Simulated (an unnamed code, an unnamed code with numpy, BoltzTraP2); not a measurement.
# ZnPbO2 (invented, CuAu-ordered zincblende type): deformation potentials from strained cells, part 2 of 2

Aim: how do the band edges of ZnPbO2 (invented, CuAu-ordered zincblende type) move and split under small strains? The cell was relaxed beforehand at this level; its volume lies 19.7 % over that of the starting entry.

unnamed code; DFT PBE, scalar-relativistic, plane waves, PAW.

So far. Step 5 (Strained cell: uniform, -0.5 %): The pressure is 1.36 GPa.

## 9. Strained cell: along z, -0.5 %

The opposite sign, so that central differences cancel the even orders.

The cell differs from the one that the last finished run ended in (c 5.161 → 5.110 Å).

input.yaml

```yaml
crystal:
  lattice:
    - [3.5960496626, 0.0, 0.0]
    - [0.0, 3.5960496626, 0.0]
    - [0.0, 0.0, 5.1098811762]
  atoms:
    - { symbol: Zn, position: [0.0, 0.0, 0.0] }
    - { symbol: Pb, position: [0.5, 0.5, 0.5] }
    - { symbol: O, position: [0.0, 0.5, 0.1876840377] }
    - { symbol: O, position: [0.5, 0.0, 0.8123159623] }
kpoints:
  mp_grid: { grid: [8, 8, 6] }
hamiltonian:
  xc: pbe
scf:
  occupations: { method: gaussian, width: 0.01 }
  n_extra_bands: 8
output:
  forces: true
  stress: true
  eigenvalues: true
  eigenstates:
    kpoints:
      - [0.0, 0.0, 0.5]
      - [0.0, 0.5, 0.5]
      - [0.5, 0.0, 0.5]
      - [0.5, 0.5, 0.0]
      - [0.5, 0.5, 0.5]
  write_potential: true
  volumetric_format: npy
relax:
  adjacent_minimum: "off"
  f_tol: 0.002
  max_steps: 30
```

Command:

```console
$ dft run input.yaml --threads 2 --pin off --max-ram 5120MiB --backend cpu --events-out ev --progress --plain --runs-dir out
```

Numbers of over 12 decimals in the logs are rounded to 6 here.

Output:

```text
[...]
Crystal: 4 atoms, lattice volume = 66.079 Å³
Basis set: ecut = 420 eV, 1281 PW (Γ), exchange–correlation on 50×50×72 points (8 copies of the dense FFT grid, shifted against one another)
Bands: 27, of which v1, the nominal top of the filled ones, is band 19 counted from 1 (18 counted from 0)
Symmetry: 8 space group operations
[...]
k-point 59: bands = [... 15 lower, 4.2205, 4.7287, 5.2374, 8.3283, 10.7762, 10.7762, 13.9666, 15.1274, ... 4 higher]
--- Relaxed structure (3 steps of the walk, 3 accepted, 0 SCFs on fresh bases) ---
  F+E_penalty+E_count = -16359.63441140 eV   max|allowed force component| = 3.664e-6 eV/Å
  atoms:
    - { symbol: Zn, position: [0, 0.0, 0] }
    - { symbol: Pb, position: [0.5, 0.5, 0.5] }
    - { symbol: O, position: [0, 0.5, 0.187187] }
    - { symbol: O, position: [0.5, 0.0, 0.812813] }
[key lines of the parts left out:]
SCF converged after 4 iterations
Free energy (F): -16359.634411 eV
Fermi energy:    8.602161 eV
P = ⅓ Tr σ = 0.4399 GPa (4.399 kbar)
```

The job ended after 9.3 s (2 threads of Intel Xeon 6975P-C (Granite Rapids), shared host; peak memory 0.5 GiB; 18 s of CPU time).

From the run's Fermi level; bands 1 to 19 are filled. Levels at the listed points:

| k1 | k2 | k3 | band 17 (eV) | band 18 (eV) | band 19 (eV) | band 20 (eV) | band 21 (eV) | band 22 (eV) |
| --- | --- | --- | --- | --- | --- | --- | --- | --- |
| 0 | 0 | 0.5 | -2.465 | -2.465 | -0.7021 | 0.2739 | 4.677 | 5.496 |
| 0 | 0.5 | 0.5 | -2.583 | -2.409 | -2.016 | 0.6559 | 4.086 | 4.157 |
| 0.5 | 0 | 0.5 | -2.583 | -2.409 | -2.016 | 0.6559 | 4.086 | 4.157 |
| 0.5 | 0.5 | 0 | -3.657 | -3.161 | -0.739 | 0.7606 | 0.7606 | 5.59 |
| 0.5 | 0.5 | 0.5 | -3.873 | -3.365 | -0.2739 | 2.174 | 2.174 | 5.364 |

## 10. Deformation potentials

Levels of different cells share no zero. Differences between bands need none; single edges are taken against the potential at the nuclei.

This step: DFT PBE, scalar-relativistic, plane waves, PAW (unnamed code with numpy post-processing).

Numbers from this step:

```
modulus for uniform scaling (Voigt)     : 87.4 GPa
conduction volume potential             : -2.371 eV, from the electrostatic potential at the nuclei
valence volume potential                : -2.735 eV, from the electrostatic potential at the nuclei
longitudinal constants                  : 125.6, 125.6, 103.5 GPa, along x, y and z of the run's Cartesian frame, ions relaxed
effective acoustic potentials           : 2.8, 3.27 eV, electrons and holes, as the scattering model takes them: the volume part, with a shear part where a uniaxial potential or b and d were obtained; below cubic symmetry the r.m.s. over the strain directions that were run, each counted once
bulk modulus                            : 87.4 GPa
volume deformation potential of the gap : 0.363 eV, dE_gap/dlnV
pressure coefficient of the gap         : -4.2 meV/GPa
```

Central differences at +-0.005; hydro per unit volume strain; mean over a degenerate set; potential at the nuclei: smooth potential under a Gaussian of 0.2 Å, mean over atoms; neither reference gives absolute potentials. Deformation, by row:

| strain | band | point | kx (Å⁻¹) | ky (Å⁻¹) | kz (Å⁻¹) | dE/d(strain), from the electrostatic potential at the nuclei (eV) | the same from the deepest semicore band (eV) | lowest branch less the mean (eV) | highest branch less the mean (eV) |
| --- | --- | --- | --- | --- | --- | --- | --- | --- | --- |
| hydro | conduction | Z | 0 | 0 | -0.612 | -2.371 | - | - | - |
| hydro | conduction | R | 0 | -0.874 | -0.612 | -1.087 | - | - | - |
| hydro | conduction | M | -0.874 | -0.874 | 0 | -0.409 | - | 0 | 0 |
| hydro | valence | A | -0.874 | -0.874 | -0.612 | -2.735 | - | - | - |
| xx | conduction | Z | 0 | 0 | -0.612 | -1.786 | - | - | - |
| xx | conduction | R | 0 | -0.874 | -0.612 | -0.028 | - | - | - |
| xx | conduction | R | -0.874 | 0 | -0.612 | 1.712 | - | - | - |
| xx | conduction | M | -0.874 | -0.874 | 0 | 0.301 | - | -3.187 | 3.187 |
| xx | valence | A | -0.874 | -0.874 | -0.612 | -2.038 | - | - | - |
| zz | conduction | Z | 0 | 0 | -0.612 | -3.533 | - | - | - |
| zz | conduction | R | 0 | -0.874 | -0.612 | -4.998 | - | - | - |
| zz | conduction | M | -0.874 | -0.874 | 0 | -1.886 | - | 0 | 0 |
| zz | valence | A | -0.874 | -0.874 | -0.612 | -4.154 | - | - | - |

One per cent more volume, by uniform scaling, moves the gap of 0.55 eV by +4 meV.

## 11. Outcome

| Property | Result |
| --- | --- |
| modulus for uniform scaling (Voigt) | 87.4 GPa |
| conduction volume potential | -2.371 eV, from the electrostatic potential at the nuclei |
| valence volume potential | -2.735 eV, from the electrostatic potential at the nuclei |
| longitudinal constants | 125.6, 125.6, 103.5 GPa, along x, y and z of the run's Cartesian frame, ions relaxed |
| effective acoustic potentials | 2.8, 3.27 eV, electrons and holes, as the scattering model takes them: the volume part, with a shear part where a uniaxial potential or b and d were obtained; below cubic symmetry the r.m.s. over the strain directions that were run, each counted once |
| bulk modulus | 87.4 GPa |
| volume deformation potential of the gap | 0.363 eV, dE_gap/dlnV |
| pressure coefficient of the gap | -4.2 meV/GPa |

**Reading.** The gap changes by 0.36 eV per unit of uniform volume strain, and by -4 meV per GPa of hydrostatic pressure. Uniform shrinking of the cell narrows the gap. Differences between bands need no reference. Shifts of a single edge depend on the reference, and the one used here is not absolute. Spin–orbit coupling is left out, which can shift and split bands of the heavier elements. The structure was built on a prototype and is not known to exist; its stability against other structures was not tested. Heavy hole masses rest on level differences of a few meV, which the changing plane-wave count disturbs at this cutoff; they can be off by a quarter.

[Launcher and loader lines and one remark on files are left out of these logs.]

[Logs are printed without paths, hosts, clocks, repeated set-up lines and the standing remarks that a program may print on its own settings, such as how far it seeks lower states.]

[Hosts, paths, dates, database ids (printed as entryN), source tags and the programs' standing remarks are cut or masked in the printed files.]
